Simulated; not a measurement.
# Interface layers in Zr/WSe2/Zr, part 3 of 6

Aim: how does a layer inserted at one face change the conductance of Zr/WSe2/Zr? Both electrodes are Zr hcp(0001); the barrier is WSe2 3R layers (two layers in the relaxed core). In the first transport cell, after relaxation, the nearest pair of electrode and barrier is Zr–Se at 2.79 Å, along the normal, at the lower face and Zr–Se at 2.79 Å, along the normal, at the upper one. Added layers are forced onto the same net, whatever their own spacing. All share a net of side 3.3 Å, which strains the lower electrode by +2.2 % and the barrier by +0.0 %, against typed lattice constants near PBE's. The first steps treat the bulk electrodes alone.

PBE+D3(BJ) DFT, plane waves, PAW files (the session's first sound run).

So far. Step 3 (Relaxing the interfaces, 14 atoms): The largest force component on a free atom ends at 0.0073 eV/Å. At one or more of this run's solves the program warned of density in the dipole ramp over its bound, where dipole, forces and levels can be off.

**4. Transmission over a wide range of energy, inserted clean, atomic planes in the barrier 6**

This step: PBE DFT, plane waves, PAW files; ballistic transmission by layer matching between semi-infinite leads.

System of this step: Zr/WSe2/Zr. The cell holds 28 atoms: 22 Zr, 4 Se and 2 W. Cell: a = 3.300 Å, b = 3.300 Å, c = 78.985 Å, α = 90.0°, β = 90.0°, γ = 120.0°. Regions: left electrode, 11 atoms (11 Zr); barrier, 6 atoms (4 Se and 2 W); right electrode, 11 atoms (11 Zr). Vacuum lies along c.

The relaxed core is set between ideal electrode layers (this cell holds 6 atomic planes between the electrodes; where that differs from the relaxed slab, whole periods were copied in or cut out without a new relaxation), which the solver continues as semi-infinite leads. A wide energy window on a coarse mesh (12×12) shows where the Fermi level lies against the barrier's bands; the projected density of states shows how far the metals' states reach in.

The input, input.yaml:

```yaml
crystal:
  lattice:
    - [3.3, 0.0, 0.0]
    - [-1.65, 2.8578838325, 0.0]
    - [0.0, 0.0, 78.9854917698]
  atoms:
    - { symbol: Zr, position: [0.0, 0.0, 0.0886238706] }
    - { symbol: Zr, position: [0.33333333, 0.66666667, 0.1201307548] }
    - { symbol: Zr, position: [0.0, 0.0, 0.151637639] }
    - { symbol: Zr, position: [0.33333333, 0.66666667, 0.1831445233] }
    - { symbol: Zr, position: [0.0, 0.0, 0.2146514075] }
    - { symbol: Zr, position: [0.33333333, 0.66666667, 0.2461582917] }
    - { symbol: Zr, position: [0.0, 0.0, 0.2776651759] }
    - { symbol: Zr, position: [0.33333333, 0.66666667, 0.3091720602] }
    - { symbol: Zr, position: [0.0, 0.0, 0.3406789444] }
    - { symbol: Zr, position: [0.33333333, 0.66666667, 0.3721858286] }
    - { symbol: Zr, position: [0.0, 0.0, 0.4030904364] }
    - { symbol: Se, position: [0.0, 0.0, 0.4383685163] }
    - { symbol: W, position: [0.66666667, 0.33333333, 0.4599519337] }
    - { symbol: Se, position: [0.0, 0.0, 0.4811261647] }
    - { symbol: Se, position: [0.66666667, 0.33333333, 0.5188938756] }
    - { symbol: W, position: [0.33333333, 0.66666667, 0.5400527592] }
    - { symbol: Se, position: [0.66666667, 0.33333333, 0.5616409418] }
    - { symbol: Zr, position: [0.66666667, 0.33333333, 0.596910975] }
    - { symbol: Zr, position: [0.0, 0.0, 0.6278141714] }
    - { symbol: Zr, position: [0.66666667, 0.33333333, 0.6593210556] }
    - { symbol: Zr, position: [0.0, 0.0, 0.6908279398] }
    - { symbol: Zr, position: [0.66666667, 0.33333333, 0.7223348241] }
    - { symbol: Zr, position: [0.0, 0.0, 0.7538417083] }
    - { symbol: Zr, position: [0.66666667, 0.33333333, 0.7853485925] }
    - { symbol: Zr, position: [0.0, 0.0, 0.8168554767] }
    - { symbol: Zr, position: [0.66666667, 0.33333333, 0.848362361] }
    - { symbol: Zr, position: [0.0, 0.0, 0.8798692452] }
    - { symbol: Zr, position: [0.66666667, 0.33333333, 0.9113761294] }
kpoints:
  mp_grid: { grid: [12, 12, 1] }
scf:
  occupations: { method: fermi_dirac, width: 0.1 }
  max_iter: 150
hamiltonian:
  xc: pbe
output:
  transmission:
    kmesh: [12, 12]
    e_range: [-2.5, 2.5]
    de: 0.1
    leads: [[4, 6], [22, 24]]
  dos: { projected: true, e_range: [-6, 5], de: 0.05 }
  write_potential: true
  write_density: true
  volumetric_format: npy
```

Command:

```
> dft run input.yaml --threads 4 --pin off --max-ram 12288MiB --backend cpu --events-out ev --progress --plain --runs-dir out
```

Numbers of over 12 decimals in the logs are rounded to 6 here.

The log of the run:

```text
[...]
Crystal: 28 atoms, lattice volume = 744.913 Å³
Basis set: ecut = 420 eV, 14795 PW (Γ)
Bands: 214, of which v1, the nominal top of the filled ones, is band 178 counted from 1 (177 counted from 0)
Symmetry: 6 space group operations
[...]
k-points: 19 of 144 (time reversal used)
[...]
SCF iter   1: F=—  HF=-134691.157252 eV  |F-HF|=—  |Δ(HF+E_count)|=         —  Δρ=8.16e-3  dr2=1.45e2  ethr=1.77e-3  ⟨swp⟩=7.5  Hψ=14637  notcnv=0
[...]
SCF iter  11: F=-134690.780895 eV  HF=-134690.780895 eV  |F-HF|=4.33e-8  |Δ(HF+E_count)|=   4.22e-9  Δρ=7.18e-7  dr2=4.77e-8  ethr=2.81e-11  ⟨swp⟩=2.2  Hψ=7402  notcnv=0
SCF 1 converged in 11 iterations: F = -134690.780895 eV  dr2 = 4.77e-8
[...]
transmission: 154 of 1539 steps passed
transmission: 308 of 1539 steps passed
[...]
transmission: 1539 of 1539 steps passed
WARN: The output density's exchange-correlation potential varies sharply where the density is thin. Do not read a vacuum level from v_tot or v_xc, or from such a field of the output density. On a cell that repeats whose density bears no net charge and no dipole along the vacuum's axis use v_es (v_loc + v_h of the components); under efield.dipole_correction with no amplitude use v_es + v_field, which holds any externa [...]
SCF converged after 11 iterations
Free energy (F): -134690.780895 eV
[...]
Internal energy: -134689.861391 eV  (E = F + TS)
E sigma→0 (E₀):  -134690.321143 eV
Entropy (-TS):   -0.919504 eV (-32.839 meV/atom)
Fermi energy:    11.296853 eV
[...]
--- Band table (eV; the first three rows and the last of 19) ---
  k-point 0: bands = [... 174 lower, 11.8925, 11.8925, 11.8926, 11.8926, 11.9012, 11.9012, 12.0016, 12.0018, ... 32 higher]
  k-point 1: bands = [... 174 lower, 11.8211, 11.8218, 11.9029, 11.9029, 11.9055, 11.9055, 11.9615, 11.9631, ... 32 higher]
  k-point 2: bands = [... 174 lower, 11.2981, 11.2984, 11.4992, 11.5041, 11.5538, 11.5986, 11.7866, 11.7873, ... 32 higher]
  k-point 18: bands = [... 174 lower, 10.6367, 10.6382, 11.2782, 11.2788, 11.3013, 11.3085, 11.3089, 11.3102, ... 32 higher]
--- Transmission ---
  basis      : 85 plane waves across, 81 finite elements along
  points     : 19, standing for a mesh of 12 x 12
  energies   : 51 from -2.500000 to 2.500000 eV about the Fermi level, 0.100000 eV apart; the leads are filled to 0.000000 eV, and channels, transmission and decay are at 0.000000 eV
  crystal 0  : Zr2, at the sites [4, 6], period 4.9772 Å, over 24.89 Å; its Hamiltonian steps by up to 80.8 meV: too much for a lead, lay more layers or, if its atoms are ordered, name the step of that order
    offset         : up to 0.0000 Å between an atom of the period and one for which it stands
    channels       : 6.944444e-1 a spin
    conductance    : none, the energies end too early or step too widely for 300 K: set another output.transmission.e_range or a lower de, or, where they end at an eighth of basis.ecutwfc, a higher one
    slowest decay  : 0.0765 /Å at (0.2500, 0.1667)
[...]
channels       : 6.944444e-1 a spin
[...]
slowest decay  : 0.0775 /Å at (0.2500, 0.1667)
  junction   : crystal 0 to crystal 1, 18.90 to 56.51 Å
    transmission   : 8.362070e-3 a spin
[...]
```

The job ended after 5 min (4 threads of Arm Neoverse V2, shared host; peak memory 5.2 GiB; 17 min of CPU time).

Reading the cycles: dr2 is the Hartree energy of the density residual (eV), the measure of convergence; HF is the Harris–Foulkes estimate of the energy, which meets the free energy F at convergence.

Numbers from this step:

```yaml
free_energy: -134690.7809 eV
fermi_energy: 11.30 eV
level_to_which_the_leads_are_filled: 0 eV from the Fermi level
transmission_at_the_fermi_level_a_spin_zone_mean: 0.008362
channels_of_the_lower_lead: 0.6944
channels_of_the_upper_lead: 0.6944
potential_step_in_the_lower_lead: 80.8 meV
potential_step_in_the_upper_lead: 31.3 meV
```

One spin. The transmission, zone mean by energy, zero at the Fermi level:

```
energy (eV)  transmission, zone mean
      -2.50                   0.0755
      -2.40                    0.106
      -2.20                   0.0132
      -2.10                   0.0342
      -2.00                   0.0848
      -1.80                   0.0184
      -1.70                  0.00318
      -1.60                  0.00533
      -1.40                  0.00251
      -1.30                   4.7e-4
      -1.10                   9.1e-4
      -1.00                  0.00180
      -0.90                  0.00485
      -0.70                   0.0225
      -0.60                   0.0119
      -0.50                  0.00969
      -0.30                   1.6e-4
      -0.20                   1.3e-4
      -0.10                  0.00615
       0.00                  0.00836
       0.10                   0.0288
       0.20                   0.0102
       0.30                   0.0300
       0.50                   0.0574
       0.60                    0.138
       0.70                    0.205
       0.90                    0.129
       1.00                   0.0730
       1.10                    0.105
       1.30                    0.431
       1.40                    0.272
       1.60                    0.140
       1.70                   0.0292
       1.80                    0.194
       2.00                    0.121
       2.10                    0.117
       2.20                    0.298
       2.30                    0.362
       2.40                    0.219
       2.50                    0.226
```

One spin. Open channels, zone mean against energy, zero at the Fermi level:

```
energy (eV)  lower lead  upper lead
      -2.50           1           1
      -2.40       0.917       0.917
      -2.20       0.625       0.625
      -2.10        1.06        1.06
      -2.00       0.660       0.660
      -1.80       0.660       0.660
      -1.70       0.785       0.785
      -1.60       0.701       0.701
      -1.40       0.910       0.910
      -1.30       0.910       0.910
      -1.10        1.19        1.19
      -1.00        1.35        1.35
      -0.90        1.60        1.60
      -0.70        1.69        1.69
      -0.60        1.65        1.65
      -0.50        1.27        1.27
      -0.30       0.167       0.167
      -0.20       0.292       0.375
      -0.10       0.542       0.542
       0.00       0.694       0.694
       0.10       0.861       0.861
       0.20       0.986       0.986
       0.30        1.10        1.10
       0.50        1.19        1.19
       0.60        1.40        1.40
       0.70        1.40        1.40
       0.90        1.67        1.67
       1.00        1.30        1.30
       1.10        1.32        1.32
       1.30        1.40        1.40
       1.40        1.69        1.69
       1.60        1.22        1.17
       1.70       0.958        1.04
       1.80        1.20        1.20
       2.00        1.08        1.10
       2.10        1.09        1.09
       2.20        1.01        1.01
       2.40        1.17        1.17
       2.50        1.09        1.09
```

Transmission over k1 and k2. At 0.0000 eV from the Fermi level.

Ten even steps from '0' (0.0000) to '9' (0.0801):
```
000000000990
000000000909
000000000099
000004000000
000040040000
000000000000
000004004000
000000040000
099000000000
090900000000
009900000000
000000000000
```
Columns: k1 (b1) from -0.5 to 0.417; rows upwards: k2 (b2) from -0.5 to 0.417.

Open channels of the lower lead over k1 and k2. At 0.0000 eV from the Fermi level.

Ten even steps from '_' (0.00) to '@' (2.00):
```
________________@@@@@@@@
@@______________@@@@@@@@
@@________________@@@@@@
@@______++++++______@@@@
________++@@@@++________
________++@@__@@++______
__________++@@@@++______
@@@@@@______++++++______
@@@@@@@@________________
@@@@@@@@@@______________
__@@@@@@@@______________
____@@@@@@______@@@@@@__
```
Columns: k1 (b1) from -0.5 to 0.417; rows upwards: k2 (b2) from -0.5 to 0.417.

Projected DOS an atom over height of the atomic layer and energy from the Fermi level. Layers: Zr Zr Zr Zr Zr Zr Zr Zr Zr Zr Zr Se W Se Se W Se Zr Zr Zr Zr Zr Zr Zr Zr Zr Zr Zr; projections on atoms miss part of the total, and the computed bands can run out at the top of the range; a column is the mean of 2 neighbouring layers, the last of those left over.

Ten even steps from '_' (0.00 states/eV) to '@' (2.03 states/eV), each cell a mean:
```
@@@@@@@@##--____--##@@@@@@@@
##++++======....======++++##
**--::::--==....==--::::--**
****######--____--######****
##%%######--____--######%%##
##******++--____--++******##
==========::::::::==========
==++++++++--++++--++++++++==
##########==++++==##########
**********----::--**********
==========::::::::==========
::======----++++----======::
..........::====::..........
..........::++++--..........
__________::==--..__________
__________::==++::__________
__________..--==::__________
__________..::::..__________
__________..::::..__________
__________::----::__________
__________--====::__________
__________::::..::__________
```
Columns: height of the atomic layer (Å) from 8.24 to 70.7 (not evenly spaced); rows upwards: energy from the Fermi level (eV) from -6 to 0.5.

At the Fermi level the transmission is 0.0084, as a zone mean for one spin on this coarse mesh. At the Fermi level the layers of this cell's barrier hold from 0.072 to 0.51 states an eV and atom: none is empty there, through tails of the electrodes' states or through bands of its own. In the worse lead the potential repeats within 81 meV, which the program flags as too much for a lead, so G carries that doubt.

**5. Conductance, inserted clean, atomic planes in the barrier 6**

The conductance needs T(E) within ten thermal energies of the Fermi level, on steps under 1.5 kT, and a finer mesh (30×30), since the current can rest on few wavevectors.

input.yaml, as its differences from that of step 4:

```diff
@@ -43,9 +43,5 @@
   transmission:
-    kmesh: [12, 12]
-    e_range: [-2.5, 2.5]
-    de: 0.1
+    kmesh: [30, 30]
+    e_range: [-0.26, 0.27]
+    de: 0.0375
     leads: [[4, 6], [22, 24]]
-  dos: { projected: true, e_range: [-6, 5], de: 0.05 }
-  write_potential: true
-  write_density: true
-  volumetric_format: npy
```

The log of the run:

```text
[...]
Crystal: 28 atoms, lattice volume = 744.913 Å³
Basis set: ecut = 420 eV, 14795 PW (Γ)
Bands: 214, of which v1, the nominal top of the filled ones, is band 178 counted from 1 (177 counted from 0)
Symmetry: 6 space group operations
[...]
k-points: 19 of 144 (time reversal used)
[...]
SCF iter   1: F=—  HF=-134691.157252 eV  |F-HF|=—  |Δ(HF+E_count)|=         —  Δρ=8.16e-3  dr2=1.45e2  ethr=1.77e-3  ⟨swp⟩=7.5  Hψ=14637  notcnv=0
[...]
SCF iter  11: F=-134690.780895 eV  HF=-134690.780895 eV  |F-HF|=4.33e-8  |Δ(HF+E_count)|=   4.22e-9  Δρ=7.18e-7  dr2=4.77e-8  ethr=2.81e-11  ⟨swp⟩=2.2  Hψ=7402  notcnv=0
SCF 1 converged in 11 iterations: F = -134690.780895 eV  dr2 = 4.77e-8
[...]
transmission: 700 of 6916 steps passed
transmission: 1384 of 6916 steps passed
[...]
transmission: 6916 of 6916 steps passed
SCF converged after 11 iterations
Free energy (F): -134690.780895 eV
[...]
Internal energy: -134689.861391 eV  (E = F + TS)
E sigma→0 (E₀):  -134690.321143 eV
Entropy (-TS):   -0.919504 eV (-32.839 meV/atom)
Fermi energy:    11.296853 eV
[...]
--- Band table (eV; the first three rows and the last of 19) ---
  k-point 0: bands = [... 174 lower, 11.8925, 11.8925, 11.8926, 11.8926, 11.9012, 11.9012, 12.0016, 12.0018, ... 32 higher]
  k-point 1: bands = [... 174 lower, 11.8211, 11.8218, 11.9029, 11.9029, 11.9055, 11.9055, 11.9615, 11.9631, ... 32 higher]
  k-point 2: bands = [... 174 lower, 11.2981, 11.2984, 11.4992, 11.5041, 11.5538, 11.5986, 11.7866, 11.7873, ... 32 higher]
  k-point 18: bands = [... 174 lower, 10.6367, 10.6382, 11.2782, 11.2788, 11.3013, 11.3085, 11.3089, 11.3102, ... 32 higher]
--- Transmission ---
  basis      : 85 plane waves across, 76 finite elements along
  points     : 91, standing for a mesh of 30 x 30
  filling    : by the input's occupations and mesh, since the crystals that have channels conduct as metals do. If one of these is a semiconductor, that mesh has misplaced its level
[...]
filled         : 48.0 meV under the level at which it is neutral
    channels       : 6.311111e-1 a spin
    conductance    : 5.2189e14 S/m² at 300 K; may be off by some 0.0 % by where its bands' edges are placed, 6.4 % from the k-mesh, 9.5 % from the distance to neutral
    slowest decay  : 0.0265 /Å at (0.3000, 0.1667)
[...]
filled         : 50.6 meV under the level at which it is neutral
    channels       : 6.044444e-1 a spin
[...]
slowest decay  : 0.0127 /Å at (0.2333, 0.2000)
  junction   : crystal 0 to crystal 1, 18.90 to 56.51 Å
    transmission   : 1.087398e-2 a spin
    conductance    : 9.7575e12 S/m² at 300 K (9.0680e12 on every other point, 9.7743e12 on every other energy)
    error estimate : 0.2 % from the energy spacing and 11.2 % from band edges of the leads and from resonances (wavevectors taken as independent; lower de), 36.2 % from the k-mesh, 662.7 % from the steps of its leads' Hamiltonians or their offsets (lay more layers), 56.6 % from the distance to neutral
    resistance     : 1.0058e-1 Ω µm² beyond half of each lead's own
```

The job ended after 8.2 min (4 threads; peak memory 4.3 GiB).

Numbers from this step:

| Property | Result |
| --- | --- |
| transmission at the Fermi level (a spin, zone mean) | 0.01087 |
| channels of the lower lead | 0.6311 |
| channels of the upper lead | 0.6044 |
| ballistic conductance of the lower lead | 5.22e14 S/m² |
| ballistic conductance of the upper lead | 5.22e14 S/m² |
| junction conductance | 9.76e12 S/m² |
| error estimates by source, in the log's order | 0.2, 11.2, 36.2, 662.7, 56.6 % |
| resistance-area product beyond the leads | 0.1006 Ω um² |

One spin. The transmission, zone mean by energy, zero at the Fermi level:

```
energy (eV)  transmission, zone mean
     -0.260                  0.00336
     -0.223                  0.00190
     -0.185                  0.00507
     -0.147                  0.00473
     -0.110                  0.00324
     -0.072                  0.00509
     -0.035                  0.00719
      0.003                   0.0109
      0.040                   0.0165
      0.077                   0.0259
      0.115                   0.0236
      0.152                   0.0238
      0.190                   0.0154
      0.228                   0.0218
      0.265                   0.0237
```

One spin. Open channels, zone mean against energy, zero at the Fermi level:

```
energy (eV)  lower lead  upper lead
     -0.260        0.28        0.28
     -0.223       0.327       0.327
     -0.185       0.413       0.413
     -0.147       0.467       0.467
     -0.110       0.493       0.493
     -0.072       0.613       0.607
     -0.035       0.616       0.613
      0.003       0.631       0.604
      0.040       0.678       0.678
      0.077       0.758       0.731
      0.115       0.831       0.804
      0.152       0.844       0.844
      0.190        1.06        1.06
      0.228        1.14        1.13
      0.265        1.13        1.12
```

Transmission over k1 and k2. At 0.0025 eV from the Fermi level; zeros and values more than six decades under the largest are shown at that floor.

log10 of the mean of each cell; the least values stand at a floor. Values, 12 rows by 16 columns:
```
-6.2 -6.2 -6.2 -4.5 -4.1 -4.4 -6.2 -6.2 -6.2 -6.2 -3.2 -1.7 -1.0 -1.0 -2.9 -4.2
-3.5 -6.2 -6.2 -6.2 -6.2 -6.2 -6.2 -6.2 -6.2 -6.2 -3.1 -1.8 -1.2 -1.2 -1.7 -1.6
-2.8 -5.0 -6.2 -6.2 -6.2 -6.2 -6.2 -6.2 -6.2 -6.2 -6.2 -2.4 -1.0 -0.9 -0.8 -1.1
-2.9 -5.0 -6.2 -6.2 -6.2 -2.6 -1.7 -1.7 -4.4 -6.2 -6.2 -5.1 -2.8 -1.7 -2.6 -1.7
-6.2 -6.2 -6.2 -6.2 -3.6 -1.6 -3.3 -3.8 -2.0 -1.8 -2.9 -6.2 -6.2 -6.2 -6.2 -6.2
-6.2 -6.2 -6.2 -6.2 -4.3 -1.8 -3.4 -6.2 -6.0 -2.4 -1.9 -4.8 -6.2 -6.2 -6.2 -6.2
-6.2 -6.2 -6.2 -6.2 -6.2 -2.6 -1.8 -2.4 -5.2 -5.1 -1.8 -2.0 -6.2 -6.2 -6.2 -6.2
-3.0 -3.4 -3.0 -3.9 -6.2 -6.2 -3.1 -1.9 -2.0 -1.8 -1.7 -2.2 -6.2 -6.2 -6.2 -6.2
-1.9 -1.4 -1.7 -1.5 -2.9 -4.7 -6.2 -6.2 -6.2 -3.3 -3.4 -6.2 -6.2 -6.2 -6.2 -3.9
-1.9 -0.7 -1.2 -0.7 -1.3 -2.4 -6.2 -6.2 -6.2 -6.2 -6.2 -6.2 -6.2 -6.2 -6.2 -4.5
-3.2 -2.9 -1.7 -0.7 -1.6 -2.8 -6.2 -6.2 -6.2 -6.2 -6.2 -6.2 -6.2 -6.2 -6.2 -6.2
-6.2 -4.2 -2.0 -1.4 -1.6 -2.3 -6.2 -6.2 -6.2 -6.2 -3.7 -2.9 -3.0 -3.1 -6.2 -6.2
```
Columns: k1 (b1) from -0.5 to 0.467; rows upwards: k2 (b2) from -0.5 to 0.467.

G = 9.8e12 S/m² (1/G = 0.102 Ω µm²). The largest error estimate is 663 %, from the leads' potential steps. In the worse lead the potential repeats within 81 meV, which the program flags as too much for a lead, so G carries that doubt. By hand, Landauer's formula with T at one energy: G = (e²/h) ΣT / A = 3.874e-5 S × 0.0217 / 9.431 Å² = 8.9e12 S/m², with T summed over both spins. The printed value averages T over the Fermi window and is 1.1 times this.

[end of part 3 of 6]

[Logs are printed without paths, hosts, clocks, repeated set-up lines and the standing remarks that a program may print on its own settings, such as how far it seeks lower states.]

[Hosts, paths, dates, database ids (printed as entryN), source tags and the programs' standing remarks are cut or masked in the printed files.]
